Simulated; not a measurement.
# How Ti(0001) screens a field

Aim: image plane and induced charge of Ti(0001).

Program: an electronic-structure code. Level of theory: plane-wave DFT, r2SCAN, built-in PAW. Results are calculated unless marked as measured.

Report form: the programs' logs are mostly left out.

**1. The starting structure**

The cell holds 9 atoms: 9 Ti. Cell: a = 2.950 Å, b = 2.950 Å, c = 36.738 Å, α = 90.0°, β = 90.0°, γ = 60.0°. Vacuum lies along c.

**2. Atoms held, field 0**

A sawtooth potential applies the field, turning back in the middle of the vacuum. With the dipole correction the typed value is the field outside the slab. The induced dipole is small, so the SCF threshold is tight.

Input file input.yaml:

```yaml
crystal:
  lattice:
    - [2.95, 0.0, 0.0]
    - [1.475, 2.5547749412, 0.0]
    - [0.0, 0.0, 36.7384]
  atoms:
    - { symbol: Ti, position: [0.0, 0.0, 0.2449752847] }
    - { symbol: Ti, position: [0.6666666667, 0.6666666667, 0.3087314635] }
    - { symbol: Ti, position: [0.0, 0.0, 0.3724876424] }
    - { symbol: Ti, position: [0.6666666667, 0.6666666667, 0.4362438212] }
    - { symbol: Ti, position: [0.0, 0.0, 0.5] }
    - { symbol: Ti, position: [0.6666666667, 0.6666666667, 0.5637561788] }
    - { symbol: Ti, position: [0.0, 0.0, 0.6275123576] }
    - { symbol: Ti, position: [0.6666666667, 0.6666666667, 0.6912685365] }
    - { symbol: Ti, position: [0.0, 0.0, 0.7550247153] }
kpoints:
  mp_grid: { grid: [18, 18, 1] }
hamiltonian:
  xc: r2scan
scf:
  occupations: { method: fermi_dirac, width: 0.1 }
  convergence: { dr2_threshold: 1.0e-10 }
efield:
  axis: 3
  dipole_correction: true
  ramp_position: 0.97
  ramp_width: 0.06
  amplitude: 0
output:
  forces: true
  write_potential: true
  write_density: true
  volumetric_format: npy
```

The run is started by

```bash
$ dft run input.yaml --threads 4 --pin off --max-ram 6144MiB --backend cpu --events-out ev --progress --plain --runs-dir out
```

Run time: 36 s. Hardware: 4 threads of Intel Xeon Platinum 8488C (Sapphire Rapids), shared host; peak memory 1.7 GiB.

Numbers from this step:

| Quantity | Value |
| --- | --- |
| energy at zero smearing | -22537.1021 eV |
| work function, upper face | 4.518 eV |
| dipole along the normal | 3.81e-9 e·Å |

Running mean over 2.342 Å of the planar mean; the ramp of the sawtooth is left out. Table of electron's electrostatic potential energy less the Fermi level by z:

```
z (Å)  electron's electrostatic potential energy less the Fermi level (eV)
    4                                                                 4.52
    5                                                                 4.50
    6                                                                 4.33
    7                                                                 2.95
    8                                                                -3.13
    9                                                                -6.76
   10                                                                -6.60
   11                                                                -6.61
   12                                                                -6.69
   13                                                                -6.69
   14                                                                -6.69
   15                                                                -6.71
   16                                                                -6.71
   17                                                                -6.70
   18                                                                -6.70
   19                                                                -6.70
   20                                                                -6.70
   21                                                                -6.71
   22                                                                -6.71
   23                                                                -6.69
   24                                                                -6.69
   25                                                                -6.67
   26                                                                -6.59
   27                                                                -6.65
   28                                                                -6.51
   29                                                                -1.25
   30                                                                 3.61
   31                                                                 4.42
   32                                                                 4.51
   33                                                                 4.52
```

Force by atom:

| atom | x (eV/Å) | y (eV/Å) | z (eV/Å) | size |
| --- | --- | --- | --- | --- |
| Ti1 | 0.000 | 0.000 | 0.588 | 0.588 |
| Ti2 | 0.000 | 0.000 | -0.561 | 0.561 |
| Ti3 | 0.000 | 0.000 | 0.095 | 0.095 |
| Ti4 | 0.000 | 0.000 | -0.003 | 0.003 |
| Ti5 | 0.000 | 0.000 | 0.000 | 0.000 |
| Ti6 | 0.000 | 0.000 | 0.003 | 0.003 |
| Ti7 | 0.000 | 0.000 | -0.095 | 0.095 |
| Ti8 | 0.000 | 0.000 | 0.561 | 0.561 |
| Ti9 | 0.000 | 0.000 | -0.588 | 0.588 |

The work function of the upper face is 4.52 eV.

**3. Atoms held, field 0.05 V/Å**

Edit input.yaml of step 2 so:

```diff
@@ -27,3 +27,3 @@
   ramp_width: 0.06
-  amplitude: 0
+  amplitude: 0.05
 output:
```

It took 39 s on 4 threads; peak memory 1.7 GiB; 2.2 min of CPU time.

The dipole is 0.0489 e·Å.

**4. Single point, field -0.05 V/Å**

Edit input.yaml of step 3 so:

```diff
@@ -27,3 +27,3 @@
   ramp_width: 0.06
-  amplitude: 0.05
+  amplitude: -0.05
 output:
```

It took 38 s on 4 threads; peak memory 1.7 GiB; 2.3 min of CPU time.

The dipole is -0.0489 e·Å.

**5. Single point, field 0.1 V/Å**

Edit input.yaml of step 4 so:

```diff
@@ -27,3 +27,3 @@
   ramp_width: 0.06
-  amplitude: -0.05
+  amplitude: 0.1
 output:
```

Elapsed: 34 s, on 4 threads; peak memory 1.7 GiB.

The dipole is 0.0977 e·Å.

**6. Atoms held, field -0.1 V/Å**

Edit input.yaml of step 5 so:

```diff
@@ -27,3 +27,3 @@
   ramp_width: 0.06
-  amplitude: 0.1
+  amplitude: -0.1
 output:
```

Wall time 29 s (4 threads); peak memory 1.7 GiB; 1.9 min of CPU time.

The dipole is -0.0977 e·Å.

**7. Single point, field 0.2 V/Å**

Edit input.yaml of step 6 so:

```diff
@@ -27,3 +27,3 @@
   ramp_width: 0.06
-  amplitude: -0.1
+  amplitude: 0.2
 output:
```

The job ended after 67 s (4 threads; peak memory 1.7 GiB).

The dipole is 0.195 e·Å.

**8. Atoms held, field -0.2 V/Å**

Edit input.yaml of step 7 so:

```diff
@@ -27,3 +27,3 @@
   ramp_width: 0.06
-  amplitude: 0.2
+  amplitude: -0.2
 output:
```

Elapsed: 71 s, on 4 threads; peak memory 1.8 GiB; 4.5 min of CPU time.

The dipole is -0.195 e·Å.

**9. Single point, field 0.4 V/Å**

Edit input.yaml of step 8 so:

```diff
@@ -27,3 +27,3 @@
   ramp_width: 0.06
-  amplitude: -0.2
+  amplitude: 0.4
 output:
@@ -33 +33,2 @@
   volumetric_format: npy
+  elf: true
```

Run time: 95 s. Hardware: 4 threads; peak memory 1.7 GiB; 6.1 min of CPU time.

Running mean over 2.342 Å of the planar mean, with the applied field; the ramp of the sawtooth is left out. The electron's electrostatic potential energy less the Fermi level by z:

| z (Å) | electron's electrostatic potential energy less the Fermi level (eV) |
| --- | --- |
| 4 | 3.49 |
| 5 | 3.86 |
| 6 | 4.05 |
| 7 | 2.90 |
| 8 | -3.11 |
| 9 | -6.75 |
| 10 | -6.60 |
| 11 | -6.61 |
| 12 | -6.69 |
| 13 | -6.69 |
| 14 | -6.69 |
| 15 | -6.71 |
| 16 | -6.71 |
| 17 | -6.70 |
| 18 | -6.70 |
| 19 | -6.70 |
| 20 | -6.70 |
| 21 | -6.71 |
| 22 | -6.71 |
| 23 | -6.69 |
| 24 | -6.69 |
| 25 | -6.67 |
| 26 | -6.59 |
| 27 | -6.65 |
| 28 | -6.53 |
| 29 | -1.27 |
| 30 | 3.72 |
| 31 | 4.83 |
| 32 | 5.30 |
| 33 | 5.71 |

The dipole is 0.391 e·Å.

**10. The response**

This step: plane-wave DFT, r2SCAN, built-in PAW; screening of a field by a metal slab.

The dipoles give the slope, and the difference of two potentials shows where the field is screened.

This step gave:

| Item | Value |
| --- | --- |
| equivalent conductor thickness p/(ε₀AE) | 23.46 Å |
| distance between the outer atoms | 18.74 Å |
| inner field over outer field | 5.32e-5 |
| image plane, upper face | 2.365 Å |
| induced electrons on the upper face over ε₀E | -0.9986 |
| image plane, lower face | 2.365 Å |
| induced electrons on the lower face over ε₀E | 0.9986 |

Dipole of the cell against applied field:

```csv
applied field (V/Å),dipole of the cell (e·Å)
-0.200,-0.195
-0.100,-0.0977
-0.050,-0.0489
0.000,0
0.050,0.0489
0.100,0.0977
0.200,0.195
0.400,0.391
```

Local field over the applied field, running mean. From the potentials at -0.05 and 0.05 V/Å; running mean over 2.342 Å. Local field over applied field against z:

z (Å), local field over applied field and a bar from the least value:
```
        5      0.960 ##############################
        6      0.806 #########################
        7      0.403 #############
        8      0.035 ###
        9     -0.056 
       10      0.006 ##
       11     -0.009 #
       12      0.000 ##
       13      0.001 ##
       14      0.001 ##
       15     -0.001 ##
       16      0.001 ##
       17      0.000 ##
       18      0.000 ##
       19      0.000 ##
       20      0.000 ##
       21      0.001 ##
       22     -0.001 ##
       23      0.001 ##
       24      0.002 ##
       25     -0.003 ##
       26     -0.006 #
       27     -0.002 ##
       28     -0.058 
       29      0.102 #####
       30      0.529 #################
       31      0.867 ###########################
       32      0.975 ##############################
```

Electrons, planar mean, per unit field. The induced electron density by z:

z (Å), induced electron density (e/Å³ per V/Å) and a bar from the least value:
```
        5    0.00022 ################
        6    0.00113 ####################
        7    0.00353 ##############################
        8    0.00209 ########################
        9   -0.00101 ###########
       10    0.00033 ################
       11   -0.00019 ##############
       12    0.00007 ###############
       13   -0.00001 ###############
       14    0.00002 ###############
       15   -0.00003 ###############
       16   -0.00004 ###############
       17    0.00001 ###############
       18   -0.00001 ###############
       19    0.00000 ###############
       20    0.00000 ###############
       21   -0.00004 ###############
       22    0.00006 ###############
       23   -0.00012 ###############
       24    0.00007 ###############
       25   -0.00006 ###############
       26    0.00018 ################
       27   -0.00073 ############
       28    0.00235 #########################
       29   -0.00359 
       30   -0.00284 ###
       31   -0.00076 ############
       32   -0.00014 ###############
```

By hand: between -0.05 and 0.05 V/Å the dipole changes by 0.09770 e·Å, a slope of 0.9770 e·Å²/V. A perfect conductor of thickness t has p = ε₀AEt, so t = 180.95 × 0.9770 / 7.537 = 23.46 Å (e/ε₀ = 180.95 V·Å, A in Å²). Less the 18.74 Å between the outer atoms, and halved, that puts each image plane 2.36 Å out.

The induced dipole is that of a conductor 23.46 Å thick.

**11. Varying the input**

This step: plane-wave DFT, r2SCAN, built-in PAW, but for the change named below.

A run with a changed input: it repeats the earlier run at 0.05 V/Å with scf.convergence.dr2_threshold from 1e-10 to 1e-05 and hamiltonian.hubbard to sites: [species: Ti, l: d, u_eff: 3.0], double_counting: fll.

Edit input.yaml of step 9 so:

```diff
@@ -19,5 +19,6 @@
   xc: r2scan
+  hubbard: { sites: [{ species: Ti, l: d, u_eff: 3.0 }], double_counting: fll }
 scf:
   occupations: { method: fermi_dirac, width: 0.1 }
-  convergence: { dr2_threshold: 1.0e-10 }
+  convergence: { dr2_threshold: 1.0e-05 }
 efield:
@@ -27,3 +28,3 @@
   ramp_width: 0.06
-  amplitude: 0.4
+  amplitude: 0.05
 output:
@@ -33,2 +34 @@
   volumetric_format: npy
-  elf: true
```

Run time: 47 s. Hardware: 4 threads; peak memory 2.1 GiB; 3 min of CPU time.

```csv
quantity,this run,earlier run,difference
dipole along the normal (e·Å),0.04784,0.04885,-0.0010
```

It moves by -0.00101 e·Å.

The change shows in the results, which are not taken further.

**12. Varying the input: efield.amplitude = 0.2**

This step: plane-wave DFT, r2SCAN, built-in PAW.

Another changed input: it repeats the earlier run at 0.05 V/Å with efield.amplitude from 0.05 to 0.2.

Edit input.yaml of step 11 so:

```diff
@@ -19,6 +19,5 @@
   xc: r2scan
-  hubbard: { sites: [{ species: Ti, l: d, u_eff: 3.0 }], double_counting: fll }
 scf:
   occupations: { method: fermi_dirac, width: 0.1 }
-  convergence: { dr2_threshold: 1.0e-05 }
+  convergence: { dr2_threshold: 1.0e-10 }
 efield:
@@ -28,3 +27,3 @@
   ramp_width: 0.06
-  amplitude: 0.05
+  amplitude: 0.2
 output:
```

It took 74 s on 4 threads; peak memory 1.7 GiB; 4.7 min of CPU time.

This step gave:

```yaml
energy_at_zero_smearing: -22537.1217 eV
dipole_along_the_normal: 0.1954 e·Å
```

Force by atom:

```
atom  x (eV/Å)  y (eV/Å)  z (eV/Å)   size
 Ti1     0.000     0.000     0.589  0.589
 Ti2     0.000     0.000    -0.563  0.563
 Ti3     0.000     0.000     0.096  0.096
 Ti4     0.000     0.000    -0.003  0.003
 Ti5     0.000     0.000     0.000  0.000
 Ti6     0.000     0.000     0.002  0.002
 Ti7     0.000     0.000    -0.094  0.094
 Ti8     0.000     0.000     0.559  0.559
 Ti9     0.000     0.000    -0.585  0.585
```

```
                     quantity  this run  earlier run  difference
dipole along the normal (e·Å)    0.1954      0.04885        0.15
```

The applied field differs, and the slope found earlier predicts a dipole of 0.195 e·Å; this run gives 0.195 e·Å, in line with it.

**13. Summary of results**

| Property | Result |
| --- | --- |
| work function | 4.52 eV |
| image plane, upper face | 2.37 Å |
| induced electrons on the upper face over ε₀E | -0.999 |
| equivalent conductor thickness p/(ε₀AE) | 23.5 Å |
| inner field over outer field | 5.3e-5 |

What this shows: The induced charge has its centre 2.37 Å outside the outermost atoms; this is the plane from which a capacitor's gap or an image potential counts. The equivalent conductor thickness exceeds the distance between the outer atoms by 4.72 Å, about the sum of the two image-plane distances. In the middle of the slab the field is screened to under 0.5 % of its outer value. The atoms are held at bulk positions with the tabulated experimental lattice constant.

[Logs are printed without paths, hosts, clocks, repeated set-up lines and the standing remarks that a program may print on its own settings, such as how far it seeks lower states.]

[Hosts, paths, dates, database ids (printed as entryN), source tags and the programs' standing remarks are cut or masked in the printed files.]

[Maps of the electrostatic potential energy from the program leave out the sawtooth potential of an applied field or a dipole correction, so their vacuum need not be flat; planar profiles and work functions include it.]
